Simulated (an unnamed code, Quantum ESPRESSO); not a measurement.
# Be chain with one bond drawn out by 0.6 Å: ballistic transmission, part 2 of 3

Aim: the zero-bias transmission with pwcond for this junction: Be chain with one bond drawn out by 0.6 Å.

Quantum ESPRESSO 7.5; plane-wave DFT, PBE, GBRV ultrasoft pseudopotentials; cross-check by the unnamed code with PAW datasets.

So far. Step 2 (Ground state): The run needed 17 iterations to bring the estimated error under 1e-07 Ry; the largest force on any atom, held or free, is 1.47 eV/Å.

### Step 3. The open system

Level of this step: transmission by pwcond, lead and junction from one cell; plane-wave DFT, PBE, GBRV ultrasoft pseudopotentials (Quantum ESPRESSO).

prefixt takes both regions from one run: the lead from 0 to bdl, the scattering region from bdl to bds (units of alat). ikind = 1 puts the same lead on both sides. The program's T_tot counts both spins in a run without spin; the tables below give T per spin.

Contents of cond.in:

```
&inputcond
  outdir = './out'
  prefixt = 'scf'
  tran_file = 'cond.dat'
  bdl = 0.5733333333
  bds = 2.9466666667
  ikind = 1
  ewind = 4.0
  epsproj = 1e-05
  nz1 = 7
  energy0 = 2.0
  denergy = -0.1
/
1
  0.00000000 0.00000000 1.00000000
41
```

Run with:

```sh
OMP_NUM_THREADS=1 mpirun -n 2 pwcond.x -in cond.in > cond.out
```

What it wrote:

```text
[banner, memory and clock lines left out]
Program PWCOND v.7.5 starts

          URL

     ./out/scf.save/

     IMPORTANT: XC functional enforced from input :
     Exchange-correlation= PBE
                           (   1   4   3   4   0   0   0)
     Any further DFT definition will be discarded
     Please, verify this is what you really want

     negative rho (up, down):  1.072E-02 0.000E+00
     Reading collected, re-writing distributed wavefunctions

===== INPUT FILE containing all the regions =====

     GEOMETRY:

     lattice parameter (alat)  =      14.1729  a.u.
     the volume                =    8389.0233 (a.u.)^3
     the cross section         =     200.8724 (a.u.)^2
     l of the unit cell        =       2.9467 (alat)
     number of atoms/cell      =           10
     number of atomic types    =            1

     crystal axes: (cart. coord. in units of alat)
               a(1) = (  1.0000  0.0000  0.0000 )
               a(2) = (  0.0000  1.0000  0.0000 )
               a(3) = (  0.0000  0.0000  2.9467 )

   Cartesian axes

     site n.     atom                  positions (alat units)
          1        Be     tau(  1)=(  0.5000  0.5000  2.9467  )
          2        Be     tau(  2)=(  0.5000  0.5000  0.2867  )
          3        Be     tau(  3)=(  0.5000  0.5000  0.5733  )
          4        Be     tau(  4)=(  0.5000  0.5000  0.8600  )
          5        Be     tau(  5)=(  0.5000  0.5000  1.1467  )
          6        Be     tau(  6)=(  0.5000  0.5000  1.5133  )
          7        Be     tau(  7)=(  0.5000  0.5000  1.8000  )
          8        Be     tau(  8)=(  0.5000  0.5000  2.0867  )
          9        Be     tau(  9)=(  0.5000  0.5000  2.3733  )
         10        Be     tau( 10)=(  0.5000  0.5000  2.6600  )

     nr1s                      =           54
     nr2s                      =           54
     nr3s                      =          160
     nr1sx                     =           54
     nr2sx                     =           54
     nr3sx                     =          160
     nr1                       =           60
     nr2                       =           60
     nr3                       =          180
     nr1x                      =           60
     nr2x                      =           60
     nr3x                      =          180

 _______________________________
  Radii of nonlocal spheres:

     type       ibeta     ang. mom.          radius (alat units)
       Be         1         0                    0.1141
       Be         2         0                    0.1141
       Be         3         0                    0.1141
       Be         4         1                    0.1141
       Be         5         1                    0.1141
       Be         6         2                    0.1141
----- General information -----

--- T calc. with identical leads (ikind=1) ---

     nrx                       =           54
     nry                       =           54
     nz1                       =            7

     energy0               =         2.0E+00
     denergy               =        -1.0E-01
     nenergy               =         41
     ecut2d                =         3.4E+01
     ewind                 =         4.0E+00
     epsproj               =         1.0E-05

     number of k_|| points=    1
                       cryst. coord.
        k(    1) = (   0.0000000   0.0000000), wk =   1.0000000
----- Information about left/right lead -----

     nocros                   =           14
     noins                    =           14
     norb                     =           42
     norbf                    =          126
     nrz                      =           31

      iorb      type   ibeta   ang. mom.   m       position (alat)
        1        1       1        0        1   taunew(   1)=(  0.5000  0.5000  0.0000)
        2        1       2        0        1   taunew(   2)=(  0.5000  0.5000  0.0000)
        3        1       3        0        1   taunew(   3)=(  0.5000  0.5000  0.0000)
        4        1       4        1        1   taunew(   4)=(  0.5000  0.5000  0.0000)
        5        1       4        1        2   taunew(   5)=(  0.5000  0.5000  0.0000)
        6        1       4        1        3   taunew(   6)=(  0.5000  0.5000  0.0000)
        7        1       5        1        1   taunew(   7)=(  0.5000  0.5000  0.0000)
        8        1       5        1        2   taunew(   8)=(  0.5000  0.5000  0.0000)
        9        1       5        1        3   taunew(   9)=(  0.5000  0.5000  0.0000)
       10        1       6        2        1   taunew(  10)=(  0.5000  0.5000  0.0000)
       11        1       6        2        2   taunew(  11)=(  0.5000  0.5000  0.0000)
       12        1       6        2        3   taunew(  12)=(  0.5000  0.5000  0.0000)
       13        1       6        2        4   taunew(  13)=(  0.5000  0.5000  0.0000)
       14        1       6        2        5   taunew(  14)=(  0.5000  0.5000  0.0000)
       15        1       1        0        1   taunew(  15)=(  0.5000  0.5000  0.2867)
       16        1       2        0        1   taunew(  16)=(  0.5000  0.5000  0.2867)
       17        1       3        0        1   taunew(  17)=(  0.5000  0.5000  0.2867)
       18        1       4        1        1   taunew(  18)=(  0.5000  0.5000  0.2867)
       19        1       4        1        2   taunew(  19)=(  0.5000  0.5000  0.2867)
       20        1       4        1        3   taunew(  20)=(  0.5000  0.5000  0.2867)
       21        1       5        1        1   taunew(  21)=(  0.5000  0.5000  0.2867)
       22        1       5        1        2   taunew(  22)=(  0.5000  0.5000  0.2867)
       23        1       5        1        3   taunew(  23)=(  0.5000  0.5000  0.2867)
       24        1       6        2        1   taunew(  24)=(  0.5000  0.5000  0.2867)
       25        1       6        2        2   taunew(  25)=(  0.5000  0.5000  0.2867)
       26        1       6        2        3   taunew(  26)=(  0.5000  0.5000  0.2867)
       27        1       6        2        4   taunew(  27)=(  0.5000  0.5000  0.2867)
       28        1       6        2        5   taunew(  28)=(  0.5000  0.5000  0.2867)
       29        1       1        0        1   taunew(  29)=(  0.5000  0.5000  0.5733)
       30        1       2        0        1   taunew(  30)=(  0.5000  0.5000  0.5733)
       31        1       3        0        1   taunew(  31)=(  0.5000  0.5000  0.5733)
       32        1       4        1        1   taunew(  32)=(  0.5000  0.5000  0.5733)
       33        1       4        1        2   taunew(  33)=(  0.5000  0.5000  0.5733)
       34        1       4        1        3   taunew(  34)=(  0.5000  0.5000  0.5733)
[...]
101        1       3        0        1   taunew( 101)=(  0.5000  0.5000  2.0867)
      102        1       4        1        1   taunew( 102)=(  0.5000  0.5000  2.0867)
      103        1       4        1        2   taunew( 103)=(  0.5000  0.5000  2.0867)
      104        1       4        1        3   taunew( 104)=(  0.5000  0.5000  2.0867)
      105        1       5        1        1   taunew( 105)=(  0.5000  0.5000  2.0867)
      106        1       5        1        2   taunew( 106)=(  0.5000  0.5000  2.0867)
      107        1       5        1        3   taunew( 107)=(  0.5000  0.5000  2.0867)
      108        1       6        2        1   taunew( 108)=(  0.5000  0.5000  2.0867)
      109        1       6        2        2   taunew( 109)=(  0.5000  0.5000  2.0867)
      110        1       6        2        3   taunew( 110)=(  0.5000  0.5000  2.0867)
      111        1       6        2        4   taunew( 111)=(  0.5000  0.5000  2.0867)
      112        1       6        2        5   taunew( 112)=(  0.5000  0.5000  2.0867)
      113        1       1        0        1   taunew( 113)=(  0.5000  0.5000  2.3733)
      114        1       2        0        1   taunew( 114)=(  0.5000  0.5000  2.3733)
      115        1       3        0        1   taunew( 115)=(  0.5000  0.5000  2.3733)
      116        1       4        1        1   taunew( 116)=(  0.5000  0.5000  2.3733)
      117        1       4        1        2   taunew( 117)=(  0.5000  0.5000  2.3733)
      118        1       4        1        3   taunew( 118)=(  0.5000  0.5000  2.3733)
      119        1       5        1        1   taunew( 119)=(  0.5000  0.5000  2.3733)
      120        1       5        1        2   taunew( 120)=(  0.5000  0.5000  2.3733)
      121        1       5        1        3   taunew( 121)=(  0.5000  0.5000  2.3733)
      122        1       6        2        1   taunew( 122)=(  0.5000  0.5000  2.3733)
      123        1       6        2        2   taunew( 123)=(  0.5000  0.5000  2.3733)
      124        1       6        2        3   taunew( 124)=(  0.5000  0.5000  2.3733)
      125        1       6        2        4   taunew( 125)=(  0.5000  0.5000  2.3733)
      126        1       6        2        5   taunew( 126)=(  0.5000  0.5000  2.3733)
 ngper, shell number =          545          70
 ngper, n2d =          545         162
---  E-Ef =    2.0000000  k =    0.0000000   0.0000000
---  ie =          1  ik =          1
 Nchannels of the left tip =            2
 Right moving states:
   k1(2pi/a)   k2(2pi/a)   E-Ef (eV)
   0.4850298  -0.0000002   2.0000000
   0.4850298  -0.0000002   2.0000000
 Left moving states:
   k1(2pi/a)   k2(2pi/a)   E-Ef (eV)
  -0.4850298  -0.0000002   2.0000000
  -0.4850298  -0.0000002   2.0000000

 to transmit
 Band j to band i transmissions and reflections:
    j         i     |T_ij|^2    |R_ij|^2

    1 -->     1     0.72075     0.00266
    1 -->     2     0.00000     0.27659
   Total T_j, R_j =    0.72075  0.27925

    2 -->     1     0.00000     0.27659
    2 -->     2     0.72075     0.00266
   Total T_j, R_j =    0.72075  0.27925

E-Ef(ev), T(x2 spins) =    2.0000000   2.8829998
---  E-Ef =    1.9000000  k =    0.0000000   0.0000000
---  ie =          2  ik =          1
 Nchannels of the left tip =            2
 Right moving states:
   k1(2pi/a)   k2(2pi/a)   E-Ef (eV)
   0.4715556  -0.0000002   1.9000000
   0.4715556  -0.0000002   1.9000000
 Left moving states:
   k1(2pi/a)   k2(2pi/a)   E-Ef (eV)
  -0.4715557  -0.0000002   1.9000000
  -0.4715557  -0.0000002   1.9000000

 to transmit
 Band j to band i transmissions and reflections:
    j         i     |T_ij|^2    |R_ij|^2

    1 -->     1     0.70981     0.00229
    1 -->     2     0.00000     0.28790
   Total T_j, R_j =    0.70981  0.29019

    2 -->     1     0.00000     0.28790
    2 -->     2     0.70981     0.00229
   Total T_j, R_j =    0.70981  0.29019

E-Ef(ev), T(x2 spins) =    1.9000000   2.8392536
---  E-Ef =    1.8000000  k =    0.0000000   0.0000000
---  ie =          3  ik =          1
 Nchannels of the left tip =            2
 Right moving states:
   k1(2pi/a)   k2(2pi/a)   E-Ef (eV)
   0.4577031  -0.0000002   1.8000000
   0.4577031  -0.0000002   1.8000000
 Left moving states:
   k1(2pi/a)   k2(2pi/a)   E-Ef (eV)
  -0.4577031  -0.0000002   1.8000000
  -0.4577031  -0.0000002   1.8000000

 to transmit
 Band j to band i transmissions and reflections:
    j         i     |T_ij|^2    |R_ij|^2

    1 -->     1     0.69718     0.00195
    1 -->     2     0.00000     0.30087
   Total T_j, R_j =    0.69718  0.30282

    2 -->     1     0.00000     0.30087
    2 -->     2     0.69718     0.00195
   Total T_j, R_j =    0.69718  0.30282

E-Ef(ev), T(x2 spins) =    1.8000000   2.7887162
[... further energies and points left out ...]
---  E-Ef =   -1.8000000  k =    0.0000000   0.0000000
---  ie =         39  ik =          1
 Nchannels of the left tip =            1
 Right moving states:
   k1(2pi/a)   k2(2pi/a)   E-Ef (eV)
  -0.3497623   0.0000041  -1.8000000
 Left moving states:
   k1(2pi/a)   k2(2pi/a)   E-Ef (eV)
   0.3497623   0.0000041  -1.8000000

 to transmit
 Band j to band i transmissions and reflections:
    j         i     |T_ij|^2    |R_ij|^2

    1 -->     1     0.57072     0.42928
   Total T_j, R_j =    0.57072  0.42928

E-Ef(ev), T(x2 spins) =   -1.8000000   1.1414499
---  E-Ef =   -1.9000000  k =    0.0000000   0.0000000
---  ie =         40  ik =          1
 Nchannels of the left tip =            1
 Right moving states:
   k1(2pi/a)   k2(2pi/a)   E-Ef (eV)
  -0.3661828   0.0000041  -1.9000000
 Left moving states:
   k1(2pi/a)   k2(2pi/a)   E-Ef (eV)
   0.3661828   0.0000041  -1.9000000

 to transmit
 Band j to band i transmissions and reflections:
    j         i     |T_ij|^2    |R_ij|^2

    1 -->     1     0.56120     0.43880
   Total T_j, R_j =    0.56120  0.43880

E-Ef(ev), T(x2 spins) =   -1.9000000   1.1224038
---  E-Ef =   -2.0000000  k =    0.0000000   0.0000000
---  ie =         41  ik =          1
 Nchannels of the left tip =            1
 Right moving states:
   k1(2pi/a)   k2(2pi/a)   E-Ef (eV)
  -0.3827614   0.0000041  -2.0000000
 Left moving states:
   k1(2pi/a)   k2(2pi/a)   E-Ef (eV)
   0.3827614   0.0000041  -2.0000000

 to transmit
 Band j to band i transmissions and reflections:
    j         i     |T_ij|^2    |R_ij|^2

    1 -->     1     0.55074     0.44926
   Total T_j, R_j =    0.55074  0.44926

E-Ef(ev), T(x2 spins) =   -2.0000000   1.1014725
   T_tot     2.00000      0.28830E+01
   T_tot     1.90000      0.28393E+01
   T_tot     1.80000      0.27887E+01
   T_tot     1.70000      0.27322E+01
   T_tot     1.60000      0.26683E+01
   T_tot     1.50000      0.25950E+01
   T_tot     1.40000      0.25101E+01
   T_tot     1.30000      0.24113E+01
   T_tot     1.20000      0.22970E+01
   T_tot     1.10000      0.21666E+01
   T_tot     1.00000      0.20196E+01
   T_tot     0.90000      0.18558E+01
   T_tot     0.80000      0.16731E+01
   T_tot     0.70000      0.14664E+01
   T_tot     0.60000      0.12279E+01
   T_tot     0.50000      0.95308E+00
   T_tot     0.40000      0.65284E+00
   T_tot     0.30000      0.35991E+00
   T_tot     0.20000      0.10268E+00
   T_tot     0.10000      0.00000E+00
   T_tot    -0.00000      0.00000E+00
   T_tot    -0.10000      0.00000E+00
   T_tot    -0.20000      0.00000E+00
   T_tot    -0.30000      0.71243E+00
   T_tot    -0.40000      0.99643E+00
   T_tot    -0.50000      0.11188E+01
   T_tot    -0.60000      0.11811E+01
   T_tot    -0.70000      0.12142E+01
   T_tot    -0.80000      0.12309E+01
   T_tot    -0.90000      0.12374E+01
   T_tot    -1.00000      0.12373E+01
   T_tot    -1.10000      0.12326E+01
   T_tot    -1.20000      0.12247E+01
   T_tot    -1.30000      0.12145E+01
   T_tot    -1.40000      0.12026E+01
   T_tot    -1.50000      0.11893E+01
   T_tot    -1.60000      0.11747E+01
   T_tot    -1.70000      0.11588E+01
   T_tot    -1.80000      0.11414E+01
   T_tot    -1.90000      0.11224E+01
   T_tot    -2.00000      0.11015E+01

Note: The following floating-point exceptions are signalling: IEEE_UNDERFLOW_FLAG
Note: The following floating-point exceptions are signalling: IEEE_UNDERFLOW_FLAG
```

Hardware: 2 MPI ranks of Arm Neoverse N1, shared host.

This step gave:

* lead channels at the Fermi level, one spin: 0
* transmission at the Fermi level, one spin: 0
* conductance: 0 G₀

Per spin. The open channels by energy, zero at the Fermi level:

energy (eV), open channels and a bar:
```
    -2.00       1.00 ###############
    -1.90       1.00 ###############
    -1.70       1.00 ###############
    -1.60       1.00 ###############
    -1.40       1.00 ###############
    -1.30       1.00 ###############
    -1.20       1.00 ###############
    -1.00       1.00 ###############
    -0.90       1.00 ###############
    -0.80       1.00 ###############
    -0.60       1.00 ###############
    -0.50       1.00 ###############
    -0.30       1.00 ###############
    -0.20       0.00 
    -0.10       0.00 
     0.00       0.00 
     0.10       0.00 
     0.20       2.00 ##############################
     0.30       2.00 ##############################
     0.50       2.00 ##############################
     0.60       2.00 ##############################
     0.80       2.00 ##############################
     0.90       2.00 ##############################
     1.00       2.00 ##############################
     1.20       2.00 ##############################
     1.30       2.00 ##############################
     1.40       2.00 ##############################
     1.60       2.00 ##############################
     1.70       2.00 ##############################
     1.90       2.00 ##############################
     2.00       2.00 ##############################
```

Per spin. The transmission by energy, zero at the Fermi level:

energy (eV), transmission and a bar:
```
    -2.00       0.55 ###########
    -1.90       0.56 ############
    -1.80       0.57 ############
    -1.70       0.58 ############
    -1.60       0.59 ############
    -1.50       0.59 ############
    -1.40       0.60 #############
    -1.20       0.61 #############
    -1.10       0.62 #############
    -1.00       0.62 #############
    -0.90       0.62 #############
    -0.80       0.62 #############
    -0.70       0.61 #############
    -0.60       0.59 ############
    -0.50       0.56 ############
    -0.40       0.50 ##########
    -0.30       0.36 #######
    -0.20       0.00 
    -0.10       0.00 
     0.00       0.00 
     0.10       0.00 
     0.20       0.05 #
     0.30       0.18 ####
     0.40       0.33 #######
     0.50       0.48 ##########
     0.60       0.61 #############
     0.70       0.73 ###############
     0.80       0.84 #################
     0.90       0.93 ###################
     1.00       1.01 #####################
     1.10       1.08 #######################
     1.20       1.15 ########################
     1.40       1.26 ##########################
     1.50       1.30 ###########################
     1.60       1.33 ############################
     1.70       1.37 ############################
     1.80       1.39 #############################
     1.90       1.42 ##############################
     2.00       1.44 ##############################
```

At no point does T exceed the number of channels.

(Part 2 of 3 ends here.)

[Logs are printed without paths, hosts, clocks, repeated set-up lines and the standing remarks that a program may print on its own settings, such as how far it seeks lower states.]

[Hosts, paths, dates, database ids (printed as entryN), source tags and the programs' standing remarks are cut or masked in the printed files.]

[Maps of the electrostatic potential energy from the unnamed code leave out the sawtooth potential of an applied field or a dipole correction, so their vacuum need not be flat; planar profiles and work functions include it.]
